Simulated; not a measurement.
# Simulated STM of graphene on Co(0001), part 2 of 2

Wanted: filled- and empty-state images of graphene on Co(0001).

Plane-wave DFT, PBE-D3(BJ), built-in PAW (the session's first sound run).

So far, work function, upper face (eV): step 2 (relaxing the slab) 3.43.

### Step 3. Band densities for the images (continued)

Band density in the ca plane at fractional y = 0.000, with atoms of Co and C within 0.2 Å of it.

Values in Å⁻³, 5 rows by 16 columns, each cell a mean:
```
0.0 0.0 0.5 1.0 0.0 0.0 0.5 1.0 0.0 0.0 0.0 0.0 0.0 0.0 0.0 0.0
0.1 0.1 0.1 0.1 0.1 0.1 0.1 0.1 0.0 0.0 0.0 0.0 0.0 0.0 0.0 0.0
0.1 0.1 0.0 0.0 0.1 0.1 0.0 0.0 0.0 0.0 0.0 0.0 0.0 0.0 0.0 0.0
0.1 0.1 0.2 0.3 0.0 0.1 0.2 0.2 0.0 0.0 0.0 0.0 0.0 0.0 0.0 0.0
0.0 0.0 0.8 1.9 0.0 0.0 0.8 1.8 0.0 0.0 0.0 0.0 0.0 0.0 0.0 0.0
```
Columns run along c (16.0 Å, from fractional 0.30 to 0.93 of the cell), rows up along a (2.5 Å). Atoms in or near the plane, at fractional coordinates: Co at (0.41, 0.00), Co at (0.57, 0.00), C at (0.65, 0.00).

By hand: a state at energy E under a flat barrier decays with κ = 0.512 √(barrier in eV) Å⁻¹. For the window at +0.3 V the mean barrier is 3.41 − (+0.15) = 3.26 eV, so κ = 0.93 Å⁻¹ for states at the zone centre; the fit gives 1.09 Å⁻¹. It is larger, as for states with momentum along the surface, which decay faster.

Over the biases and setpoints the corrugation runs from 7.5e-4 to 0.11 Å.

### Step 4. Varying the input

A run with a changed input: it repeats the earlier run that gave the images with kpoints.mp_grid.grid from [30, 30, 1] to [7, 7, 1]; its output block differs too.

Contents of input.yaml:

```yaml
crystal:
  lattice:
    - [2.467, 0.0, 0.0]
    - [-1.2335, 2.1364846711, 0.0]
    - [0.0, 0.0, 25.40683]
  atoms:
    - { symbol: Co, position: [0.3333333333, 0.6666666667, 0.3345557081], spin: 1.7 }
    - { symbol: Co, position: [0.0, 0.0, 0.4146762898], spin: 1.7 }
    - { symbol: Co, position: [0.3333333333, 0.6666666667, 0.4942071549], spin: 1.7 }
    - { symbol: Co, position: [0.0, 0.0, 0.5708010084], spin: 1.7 }
    - { symbol: C, position: [0.0, 0.0, 0.6548081983] }
    - { symbol: C, position: [0.6666666667, 0.3333333333, 0.6542053809] }
magnetization:
  spin_polarized: true
kpoints:
  mp_grid: { grid: [7, 7, 1] }
hamiltonian:
  xc: pbe
  dispersion: d3bj
scf:
  occupations: { method: fermi_dirac, width: 0.05 }
  convergence: { dr2_threshold: 1.0e-09 }
  n_extra_bands: 15
efield:
  axis: 3
  dipole_correction: true
  ramp_position: 0.97
  ramp_width: 0.06
output:
  band_densities: [{ e_range: [-1.0, 0] }, { e_range: [0, 1.0] }]
  write_potential: true
  write_density: true
  volumetric_format: npy
```

Started as:

```bash
dft run input.yaml --threads 4 --pin off --max-ram 6144MiB --backend cpu --events-out ev --progress --plain --runs-dir out
```

Wall time 4.8 s (4 threads of INTEL XEON PLATINUM 8581C at 2.10GHz (Emerald Rapids), shared host); peak memory 0.55 GiB; 17 s of CPU time.

```tsv
quantity	this run	earlier run	difference
work function, upper face (eV)	3.398	3.415	-0.017
work function, lower face (eV)	5.050	5.083	-0.033
dipole along the normal (e·Å)	0.04813	0.04859	-4.6e-4
total moment (μB)	6.285	6.408	-0.12
decay constant at -1 V (Å⁻¹)	1.154	1.154	1.9e-4
corrugation at -1 V, setpoint from 3 Å (Å)	0.1052	0.1142	-0.0090
corrugation at -1 V, setpoint from 3 Å, polarised tip (Å)	0.1123	0.1247	-0.012
decay constant at +1 V (Å⁻¹)	1.135	1.013	0.12
corrugation at +1 V, setpoint from 3 Å (Å)	0.06734	0.04310	0.024
```

What moves beyond 0.01 in its unit (for the dipole 0.5 % and 5e-5 e·Å, for corrugations under 0.1 Å a tenth of their size): decay constant at +1 V (+0.123 Å⁻¹), total moment (-0.123 μB), corrugation at +1 V, setpoint from 3 Å (+0.0242 Å), work function, lower face (-0.0326 eV) and dipole along the normal (-0.000461 e·Å), among others.

The change shows in the results, which are not taken further.

### Step 5. Varying the input

Another changed input: it repeats the earlier run that gave the images with kpoints.mp_grid.grid from [30, 30, 1] to [10, 10, 1]; its output block differs too.

Edit input.yaml of step 4 so:

```diff
@@ -15,3 +15,3 @@
 kpoints:
-  mp_grid: { grid: [7, 7, 1] }
+  mp_grid: { grid: [10, 10, 1] }
 hamiltonian:
```

It took 7.2 s on 4 threads; peak memory 0.64 GiB.

```tsv
quantity	this run	earlier run	difference
work function, upper face (eV)	3.430	3.415	0.015
work function, lower face (eV)	5.097	5.083	0.014
dipole along the normal (e·Å)	0.04854	0.04859	-5.4e-5
total moment (μB)	6.578	6.408	0.17
decay constant at -1 V (Å⁻¹)	1.149	1.154	-0.0054
corrugation at -1 V, setpoint from 3 Å (Å)	0.1075	0.1142	-0.0068
corrugation at -1 V, setpoint from 3 Å, polarised tip (Å)	0.1170	0.1247	-0.0077
decay constant at +1 V (Å⁻¹)	0.9862	1.013	-0.027
corrugation at +1 V, setpoint from 3 Å (Å)	0.04120	0.04310	-0.0019
```

What moves beyond 0.01 in its unit (for the dipole 0.5 % and 5e-5 e·Å, for corrugations under 0.1 Å a tenth of their size): total moment (+0.169 μB), decay constant at +1 V (-0.0266 Å⁻¹), work function, upper face (+0.0154 eV) and work function, lower face (+0.0136 eV).

The change shows in the results, which are not taken further.

### Step 6. Results

| Quantity | Value |
| --- | --- |
| work function | 3.41 eV |
| filled states, sample bias -0.3 V, setpoint the mean density at 3 Å | corrugation 0.038 Å, highest over C |
| filled states, sample bias -0.3 V, setpoint the mean density at 4.5 Å | corrugation 0.0020 Å, too flat to name a site |
| filled states, sample bias -1 V, setpoint the mean density at 3 Å | corrugation 0.11 Å, highest over C |
| filled states, sample bias -1 V, setpoint the mean density at 4.5 Å | corrugation 0.013 Å, highest over C |
| filled states, sample bias -2 V, setpoint the mean density at 3 Å | corrugation 0.092 Å, highest over C |
| filled states, sample bias -2 V, setpoint the mean density at 4.5 Å | corrugation 0.010 Å, highest over C |
| empty states, sample bias +0.3 V, setpoint the mean density at 3 Å | corrugation 0.072 Å, highest over C |
| empty states, sample bias +0.3 V, setpoint the mean density at 4.5 Å | corrugation 0.0095 Å, too flat to name a site |
| empty states, sample bias +1 V, setpoint the mean density at 3 Å | corrugation 0.043 Å, highest over C |
| empty states, sample bias +1 V, setpoint the mean density at 4.5 Å | corrugation 7.5e-4 Å, too flat to name a site |
| empty states, sample bias +2 V, setpoint the mean density at 3 Å | corrugation 0.035 Å, highest over C |
| empty states, sample bias +2 V, setpoint the mean density at 4.5 Å | corrugation 0.0014 Å, too flat to name a site |

What this shows: The bright spots lie over C in the filled states and over C in the empty states, with corrugations from 7.5e-4 to 0.11 Å. Between 3 and 5 Å the density falls as exp(−2κz) with κ from 0.89 to 1.20 Å⁻¹, so the current drops by a factor of 5.9 to 11 per ångström. A spin-polarised tip changes the corrugation; over all biases run the largest change is from 0.11 to 0.12 Å. The Tersoff-Hamann model takes an s-wave tip and leaves out forces between tip and sample. The metal is strained in the plane to fit the layer, and one registry was run. The magnetic order is the one reached from the typed start; other orders were not compared.

[Logs are printed without paths, hosts, clocks, repeated set-up lines and the standing remarks that a program may print on its own settings, such as how far it seeks lower states.]

[Hosts, paths, dates, database ids (printed as entryN), source tags and the programs' standing remarks are cut or masked in the printed files.]
